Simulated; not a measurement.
# Changing one interface of Ag/SiC/Ag, part 3 of 7

The clean Ag/SiC/Ag junction against two with a changed interface. Both electrodes are Ag fcc(111); the barrier is SiC wurtzite(0001) (whole bilayers). In the first transport cell, after relaxation, the nearest pair of electrode and barrier is Ag–C at 2.20 Å, along the normal, at the lower face and Ag–Si at 2.84 Å, at a slant, at the upper one. Added layers are forced onto the same net, whatever their own spacing. All share a net of side 2.934 Å, which strains the lower electrode by +0.0 % and the barrier by -5.1 %, against typed lattice constants near PBE's. The first steps treat the bulk electrodes alone.

PBE DFT, plane waves, PAW files (the session's first sound run).

So far. Step 3 (Relaxation, 16 atoms, spin none, start network): The largest force component on a free atom ends at 0.017 eV/Å. The work functions of the outer faces are 4.41 and 4.44 eV.

## (4) T(E) of the junction, inserted clean, atomic planes in the barrier 8

This step: PBE DFT, plane waves, PAW files; ballistic transmission by layer matching between semi-infinite leads.

System of this step: Ag/SiC/Ag. The cell holds 24 atoms: 16 Ag, 4 C and 4 Si. Cell: a = 2.934 Å, b = 2.934 Å, c = 60.379 Å, α = 90.0°, β = 90.0°, γ = 120.0°. Regions: left electrode, 8 atoms (8 Ag); barrier, 8 atoms (4 C and 4 Si); right electrode, 8 atoms (8 Ag). Vacuum lies along c.

The relaxed core is set between ideal electrode layers (this cell holds 8 atomic planes between the electrodes; where that differs from the relaxed slab, whole periods were copied in or cut out without a new relaxation), which the solver continues as semi-infinite leads. A wide energy window on a coarse mesh (18×18) shows where the Fermi level lies against the barrier's bands; the projected density of states shows how far the metals' states reach in.

Input file input.yaml:

```yaml
crystal:
  lattice:
    - [2.934, 0.0, 0.0]
    - [-1.467, 2.5409185347, 0.0]
    - [0.0, 0.0, 60.3786733137]
  atoms:
    - { symbol: Ag, position: [0.66666667, 0.33333333, 0.1159349753] }
    - { symbol: Ag, position: [0.0, 0.0, 0.155562408] }
    - { symbol: Ag, position: [0.33333333, 0.66666667, 0.1951898408] }
    - { symbol: Ag, position: [0.66666667, 0.33333333, 0.2348172735] }
    - { symbol: Ag, position: [0.0, 0.0, 0.2744447062] }
    - { symbol: Ag, position: [0.33333333, 0.66666667, 0.314072139] }
    - { symbol: Ag, position: [0.66666667, 0.33333333, 0.3536995717] }
    - { symbol: Ag, position: [0.0, 0.0, 0.3930489162] }
    - { symbol: C, position: [0.0, 0.0, 0.4295263385] }
    - { symbol: Si, position: [0.33333333, 0.66666667, 0.439623282] }
    - { symbol: C, position: [0.33333333, 0.66666667, 0.4715209705] }
    - { symbol: Si, position: [0.0, 0.0, 0.4823770978] }
    - { symbol: C, position: [0.0, 0.0, 0.5140248852] }
    - { symbol: Si, position: [0.33333333, 0.66666667, 0.5249207826] }
    - { symbol: C, position: [0.33333333, 0.66666667, 0.5566128411] }
    - { symbol: Si, position: [0.0, 0.0, 0.5681338279] }
    - { symbol: Ag, position: [0.33333333, 0.66666667, 0.6058746953] }
    - { symbol: Ag, position: [0.66666667, 0.33333333, 0.6463004283] }
    - { symbol: Ag, position: [0.0, 0.0, 0.685927861] }
    - { symbol: Ag, position: [0.33333333, 0.66666667, 0.7255552938] }
    - { symbol: Ag, position: [0.66666667, 0.33333333, 0.7651827265] }
    - { symbol: Ag, position: [0.0, 0.0, 0.8048101592] }
    - { symbol: Ag, position: [0.33333333, 0.66666667, 0.844437592] }
    - { symbol: Ag, position: [0.66666667, 0.33333333, 0.8840650247] }
kpoints:
  mp_grid: { grid: [12, 12, 1] }
scf:
  occupations: { method: fermi_dirac, width: 0.1 }
  max_iter: 150
hamiltonian:
  xc: pbe
output:
  transmission:
    kmesh: [18, 18]
    e_range: [-2.5, 2.5]
    de: 0.1
    leads: [[3, 4], [20, 21]]
  dos: { projected: true, e_range: [-6, 5], de: 0.05 }
  write_potential: true
  write_density: true
  volumetric_format: npy
```

On the command line:

```console
dft run input.yaml --threads 4 --pin off --max-ram 12288MiB --backend cpu --events-out ev --progress --plain --runs-dir out
```

Numbers of over 12 decimals in the logs are rounded to 6 here.

Log:

```text
[...]
Crystal: 24 atoms, lattice volume = 450.126 Å³
Basis set: ecut = 420 eV, 8697 PW (Γ)
Bands: 202, of which v1, the nominal top of the filled ones, is band 168 counted from 1 (167 counted from 0)
Symmetry: 6 space group operations
[...]
k-points: 19 of 144 (time reversal used)
[...]
SCF iter   1: F=—  HF=-124994.111639 eV  |F-HF|=—  |Δ(HF+E_count)|=         —  Δρ=5.28e-3  dr2=2.52e1  ethr=1.77e-3  ⟨swp⟩=6.3  Hψ=14957  notcnv=0  defer=123
[...]
SCF iter  12: F=-124993.809822 eV  HF=-124993.809822 eV  |F-HF|=1.91e-8  |Δ(HF+E_count)|=   9.17e-9  Δρ=7.89e-7  dr2=2.03e-8  ethr=2.98e-11  ⟨swp⟩=11.8  Hψ=13984  notcnv=0
SCF 1 converged in 12 iterations: F = -124993.809822 eV  dr2 = 2.03e-8
[...]
transmission: 175 of 1739 steps passed
transmission: 351 of 1739 steps passed
[...]
transmission: 1739 of 1739 steps passed
WARN: The output density's exchange-correlation potential varies sharply where the density is thin. Do not read a vacuum level from v_tot or v_xc, or from such a field of the output density. On a cell that repeats whose density bears no net charge and no dipole along the vacuum's axis use v_es (v_loc + v_h of the components); under efield.dipole_correction with no amplitude use v_es + v_field, which holds any externa [...]
SCF converged after 12 iterations
Free energy (F): -124993.809822 eV
[...]
Internal energy: -124993.608178 eV  (E = F + TS)
E sigma→0 (E₀):  -124993.709000 eV
Entropy (-TS):   -0.201644 eV (-8.402 meV/atom)
Fermi energy:    11.347446 eV
[...]
--- Band table (eV; the first three rows and the last of 19) ---
  k-point 0: bands = [... 164 lower, 9.8590, 10.2327, 10.2327, 10.3380, 10.6517, 10.6517, 10.7965, 11.0437, ... 30 higher]
  k-point 1: bands = [... 164 lower, 9.7476, 10.0190, 10.0387, 10.1884, 10.4729, 10.4858, 10.7698, 10.8964, ... 30 higher]
  k-point 2: bands = [... 164 lower, 9.5276, 9.6166, 9.7528, 10.0364, 10.0791, 10.5048, 10.5222, 10.7787, ... 30 higher]
  k-point 18: bands = [... 164 lower, 14.4687, 14.4691, 14.4930, 14.5249, 14.5489, 14.6137, 14.7065, 14.7204, ... 30 higher]
--- Transmission ---
  basis      : 61 plane waves across, 47 finite elements along
  points     : 37, standing for a mesh of 18 x 18
  energies   : 51 from -2.500000 to 2.500000 eV about the Fermi level, 0.100000 eV apart; the leads are filled to 0.000000 eV, and channels, transmission and decay are at 0.000000 eV
  crystal 0  : Ag1, at the sites [3, 4], period 2.3927 Å, over 16.75 Å; its Hamiltonian steps by up to 37.8 meV: too much for a lead, lay more layers or, if its atoms are ordered, name the step of that order
    offset         : up to 0.0000 Å between an atom of the period and one for which it stands
    channels       : 8.055556e-1 a spin
    conductance    : none, the energies end too early or step too widely for 300 K: set another output.transmission.e_range or a lower de, or, where they end at an eighth of basis.ecutwfc, a higher one
    slowest decay  : 0.0205 /Å at (0.0556, 0.0000)
[...]
channels       : 8.240741e-1 a spin
[...]
slowest decay  : 0.0792 /Å at (0.0000, 0.0000)
  junction   : crystal 0 to crystal 1, 14.68 to 44.31 Å
    transmission   : 2.914016e-2 a spin
[...]
```

The job ended after 3 min (4 threads of Arm Neoverse V1, shared host; peak memory 3.1 GiB; 12 min of CPU time).

This step gave:

| Item | Value |
| --- | --- |
| free energy | -124993.8098 eV |
| Fermi energy | 11.35 eV |
| level to which the leads are filled | 0 eV from the Fermi level |
| transmission at the Fermi level (a spin, zone mean) | 0.02914 |
| channels of the lower lead | 0.8056 |
| channels of the upper lead | 0.8241 |
| potential step in the lower lead | 37.8 meV |
| potential step in the upper lead | 35.6 meV |

One spin. Transmission, zone mean against energy, zero at the Fermi level:

```tsv
energy (eV)	transmission, zone mean
-2.50	0.287
-2.40	0.248
-2.20	0.237
-2.10	0.212
-2.00	0.226
-1.80	0.295
-1.70	0.225
-1.60	0.197
-1.40	0.201
-1.30	0.217
-1.10	0.157
-1.00	0.130
-0.90	0.138
-0.70	0.147
-0.60	0.113
-0.50	0.0931
-0.30	0.0627
-0.20	0.0540
-0.10	0.0407
0.00	0.0291
0.10	0.0278
0.20	0.0177
0.30	0.0136
0.50	0.00840
0.60	0.00687
0.70	0.00594
0.90	0.00465
1.00	0.00417
1.10	0.00378
1.30	0.00340
1.40	0.00327
1.60	0.00314
1.70	0.00307
1.80	0.00319
2.00	0.0116
2.10	0.00569
2.20	0.00730
2.40	0.0136
2.50	0.0138
```

One spin. The open channels, zone mean by energy, zero at the Fermi level:

```tsv
energy (eV)	lower lead	upper lead
-2.50	0.392	0.392
-2.30	0.503	0.466
-2.20	0.503	0.503
-2.00	0.522	0.522
-1.80	0.522	0.522
-1.60	0.522	0.522
-1.50	0.614	0.559
-1.30	0.651	0.651
-1.10	0.651	0.651
-0.90	0.670	0.670
-0.80	0.670	0.670
-0.60	0.670	0.670
-0.40	0.781	0.781
-0.30	0.818	0.818
-0.10	0.824	0.824
0.00	0.806	0.824
0.10	0.806	0.806
0.30	0.806	0.806
0.40	0.824	0.806
0.60	0.861	0.861
0.80	0.880	0.880
0.90	0.880	0.880
1.10	0.880	0.880
1.30	0.843	0.843
1.50	0.824	0.824
1.60	0.824	0.824
1.80	0.889	0.852
2.00	0.815	0.852
2.20	0.778	0.778
2.30	0.759	0.759
2.50	0.741	0.741
```

Transmission over k1 and k2. At 0.0000 eV from the Fermi level.

Ten even steps from '0' (0.000) to '9' (0.274):
```
000000000000000000
000000000000000000
000000000000000000
000000000000000000
000001222100000000
000002466420000000
000002689862000000
000002690096200000
000001480008410000
000000269009620000
000000026898620000
000000002466420000
000000000122210000
000000000000000000
000000000000000000
000000000000000000
000000000000000000
000000000000000000
```
Columns: k1 (b1) from -0.5 to 0.444; rows upwards: k2 (b2) from -0.5 to 0.444.

Open channels of the lower lead over k1 and k2. At 0.0000 eV from the Fermi level.

Ten even steps from '0' (0.00) to '9' (1.00):
```
999999999990000000
999999999999000000
999999999999900000
999999999999990000
999999999999999000
999999999999999900
999999999999999990
999999990099999999
999999990009999999
999999999009999999
909999999999999999
900999999999999999
900099999999999999
900009999999999999
900000999999999999
900000099999999999
900000009999999999
999999999999999999
```
Columns: k1 (b1) from -0.5 to 0.444; rows upwards: k2 (b2) from -0.5 to 0.444.

Projected DOS an atom over height of the atomic layer and energy from the Fermi level. Layers: Ag Ag Ag Ag Ag Ag Ag Ag C Si C Si C Si C Si Ag Ag Ag Ag Ag Ag Ag Ag; projections on atoms miss part of the total, and the computed bands can run out at the top of the range; a column is the mean of 2 neighbouring layers, the last of those left over.

Ten even steps from '0' (0.01 states/eV) to '9' (3.79 states/eV), each cell a mean:
```
000000000000
000000000000
000000000000
000000000000
000000000000
000000000000
000000000000
000000000000
000000000000
000000000000
000010000000
000010000000
000010000000
000000000000
000111110000
455501112565
977801117879
988800118889
999900019999
777700008777
766700007667
477400007674
```
Columns: height of the atomic layer (Å) from 8.2 to 52.2 (not evenly spaced); rows upwards: energy from the Fermi level (eV) from -6 to 5.

At the Fermi level the transmission is 0.029, as a zone mean for one spin on this coarse mesh. At the Fermi level the layers of this cell's barrier hold from 0.021 to 0.47 states an eV and atom. In the worse lead the potential repeats within 38 meV, which the program flags as too much for a lead, so G carries that doubt.

## (5) Conductance, inserted clean, atomic planes in the barrier 8

The conductance needs T(E) within ten thermal energies of the Fermi level, on steps under 1.5 kT, and a finer mesh (36×36), since the current can rest on few wavevectors.

Changes to input.yaml since step 4:

```diff
@@ -39,9 +39,5 @@
   transmission:
-    kmesh: [18, 18]
-    e_range: [-2.5, 2.5]
-    de: 0.1
+    kmesh: [36, 36]
+    e_range: [-0.26, 0.27]
+    de: 0.0375
     leads: [[3, 4], [20, 21]]
-  dos: { projected: true, e_range: [-6, 5], de: 0.05 }
-  write_potential: true
-  write_density: true
-  volumetric_format: npy
```

Log:

```text
[...]
Crystal: 24 atoms, lattice volume = 450.126 Å³
Basis set: ecut = 420 eV, 8697 PW (Γ)
Bands: 202, of which v1, the nominal top of the filled ones, is band 168 counted from 1 (167 counted from 0)
Symmetry: 6 space group operations
[...]
k-points: 19 of 144 (time reversal used)
[...]
SCF iter   1: F=—  HF=-124994.111639 eV  |F-HF|=—  |Δ(HF+E_count)|=         —  Δρ=5.28e-3  dr2=2.52e1  ethr=1.77e-3  ⟨swp⟩=6.3  Hψ=14957  notcnv=0  defer=123
[...]
SCF iter  12: F=-124993.809822 eV  HF=-124993.809822 eV  |F-HF|=1.91e-8  |Δ(HF+E_count)|=   9.17e-9  Δρ=7.89e-7  dr2=2.03e-8  ethr=2.98e-11  ⟨swp⟩=11.8  Hψ=13984  notcnv=0
SCF 1 converged in 12 iterations: F = -124993.809822 eV  dr2 = 2.03e-8
[...]
transmission: 550 of 5461 steps passed
transmission: 1093 of 5461 steps passed
[...]
transmission: 5461 of 5461 steps passed
SCF converged after 12 iterations
Free energy (F): -124993.809822 eV
[...]
Internal energy: -124993.608178 eV  (E = F + TS)
E sigma→0 (E₀):  -124993.709000 eV
Entropy (-TS):   -0.201644 eV (-8.402 meV/atom)
Fermi energy:    11.347446 eV
[...]
--- Band table (eV; the first three rows and the last of 19) ---
  k-point 0: bands = [... 164 lower, 9.8590, 10.2327, 10.2327, 10.3380, 10.6517, 10.6517, 10.7965, 11.0437, ... 30 higher]
  k-point 1: bands = [... 164 lower, 9.7476, 10.0190, 10.0387, 10.1884, 10.4729, 10.4858, 10.7698, 10.8964, ... 30 higher]
  k-point 2: bands = [... 164 lower, 9.5276, 9.6166, 9.7528, 10.0364, 10.0791, 10.5048, 10.5222, 10.7787, ... 30 higher]
  k-point 18: bands = [... 164 lower, 14.4687, 14.4691, 14.4930, 14.5249, 14.5489, 14.6137, 14.7065, 14.7204, ... 30 higher]
--- Transmission ---
  basis      : 61 plane waves across, 43 finite elements along
  points     : 127, standing for a mesh of 36 x 36
  filling    : by the input's occupations and mesh, since the crystals that have channels conduct as metals do. If one of these is a semiconductor, that mesh has misplaced its level
[...]
filled         : 46.0 meV under the level at which it is neutral
    channels       : 8.078704e-1 a spin
    conductance    : 8.3805e14 S/m² at 300 K; may be off by some 0.0 % by where its bands' edges are placed, 1.6 % from the k-mesh, 1.9 % from the distance to neutral
    slowest decay  : 0.0220 /Å at (0.0556, 0.0000)
[...]
filled         : 71.0 meV under the level at which it is neutral
    channels       : 8.032407e-1 a spin
[...]
slowest decay  : 0.0385 /Å at (0.0278, 0.0278)
  junction   : crystal 0 to crystal 1, 14.68 to 44.31 Å
    transmission   : 3.316291e-2 a spin
    conductance    : 3.4456e13 S/m² at 300 K (3.0885e13 on every other point, 3.4532e13 on every other energy)
    error estimate : 0.2 % from the energy spacing and 0.0 % from band edges of the leads and from resonances (wavevectors taken as independent; lower de), 13.7 % from the k-mesh, 36.5 % from the steps of its leads' Hamiltonians or their offsets (lay more layers), 22.0 % from the distance to neutral
    resistance     : 2.7824e-2 Ω µm² beyond half of each lead's own
```

Run time: 3 min. Hardware: 4 threads; peak memory 2.6 GiB.

Numbers from this step:

```yaml
transmission_at_the_fermi_level_a_spin_zone_mean: 0.03316
channels_of_the_lower_lead: 0.8079
channels_of_the_upper_lead: 0.8032
ballistic_conductance_of_the_lower_lead: 8.38e14 S/m²
ballistic_conductance_of_the_upper_lead: 8.30e14 S/m²
junction_conductance: 3.45e13 S/m²
error_estimates_by_source_in_the_log_s_order: 0.2, 0, 13.7, 36.5, 22 %
resistance_area_product_beyond_the_leads: 0.02782 Ω um²
```

One spin. Transmission, zone mean against energy, zero at the Fermi level:

```tsv
energy (eV)	transmission, zone mean
-0.260	0.0617
-0.223	0.0527
-0.185	0.0472
-0.147	0.0490
-0.110	0.0396
-0.072	0.0374
-0.035	0.0381
0.003	0.0332
0.040	0.0281
0.077	0.0246
0.115	0.0222
0.152	0.0195
0.190	0.0177
0.228	0.0161
0.265	0.0146
```

One spin. The open channels, zone mean by energy, zero at the Fermi level:

```tsv
energy (eV)	lower lead	upper lead
-0.260	0.789	0.790
-0.223	0.789	0.789
-0.185	0.785	0.789
-0.147	0.785	0.785
-0.110	0.785	0.785
-0.072	0.785	0.785
-0.035	0.794	0.785
0.003	0.808	0.803
0.040	0.817	0.808
0.077	0.836	0.826
0.115	0.845	0.845
0.152	0.845	0.845
0.190	0.836	0.836
0.228	0.836	0.836
0.265	0.831	0.836
```

Transmission over k1 and k2. At 0.0025 eV from the Fermi level.

Values, 12 rows by 16 columns, each cell a mean:
```
0.008 0.010 0.013 0.017 0.017 0.017 0.015 0.013 0.008 0.003 0.000 0.000 0.000 0.000 0.000 0.000
0.007 0.018 0.022 0.015 0.007 0.006 0.010 0.016 0.020 0.014 0.005 0.000 0.000 0.000 0.000 0.000
0.008 0.021 0.012 0.002 0.007 0.019 0.021 0.010 0.005 0.012 0.018 0.009 0.000 0.000 0.000 0.000
0.008 0.019 0.005 0.007 0.041 0.087 0.123 0.107 0.058 0.020 0.005 0.014 0.013 0.002 0.000 0.000
0.008 0.020 0.008 0.009 0.067 0.165 0.252 0.315 0.220 0.137 0.046 0.006 0.014 0.016 0.005 0.000
0.007 0.015 0.018 0.003 0.038 0.144 0.293 0.043 0.091 0.249 0.141 0.039 0.004 0.018 0.015 0.007
0.003 0.008 0.018 0.013 0.007 0.063 0.184 0.275 0.125 0.280 0.231 0.094 0.016 0.007 0.020 0.011
0.003 0.001 0.005 0.018 0.010 0.009 0.053 0.131 0.199 0.233 0.179 0.097 0.028 0.003 0.016 0.014
0.001 0.000 0.000 0.002 0.015 0.013 0.005 0.015 0.046 0.077 0.074 0.042 0.011 0.002 0.014 0.016
0.001 0.000 0.000 0.000 0.001 0.010 0.019 0.014 0.006 0.005 0.008 0.004 0.002 0.010 0.021 0.015
0.003 0.000 0.000 0.000 0.000 0.000 0.006 0.014 0.019 0.019 0.014 0.013 0.017 0.022 0.019 0.009
0.002 0.002 0.002 0.001 0.001 0.001 0.003 0.004 0.007 0.009 0.011 0.011 0.011 0.009 0.008 0.009
```
Columns: k1 (b1) from -0.5 to 0.472; rows upwards: k2 (b2) from -0.5 to 0.472.

G = 3.4e13 S/m² (1/G = 0.0290 Ω µm²). The largest error estimate is 36 %, from the leads' potential steps. In the worse lead the potential repeats within 38 meV, which the program flags as too much for a lead, so G carries that doubt. By hand, Landauer's formula with T at one energy: G = (e²/h) ΣT / A = 3.874e-5 S × 0.0663 / 7.455 Å² = 3.4e13 S/m², with T summed over both spins. The printed value averages T over the Fermi window and is 1.00 times this.

[end of part 3 of 7]

[Logs are printed without paths, hosts, clocks, repeated set-up lines and the standing remarks that a program may print on its own settings, such as how far it seeks lower states.]

[Hosts, paths, dates, database ids (printed as entryN), source tags and the programs' standing remarks are cut or masked in the printed files.]
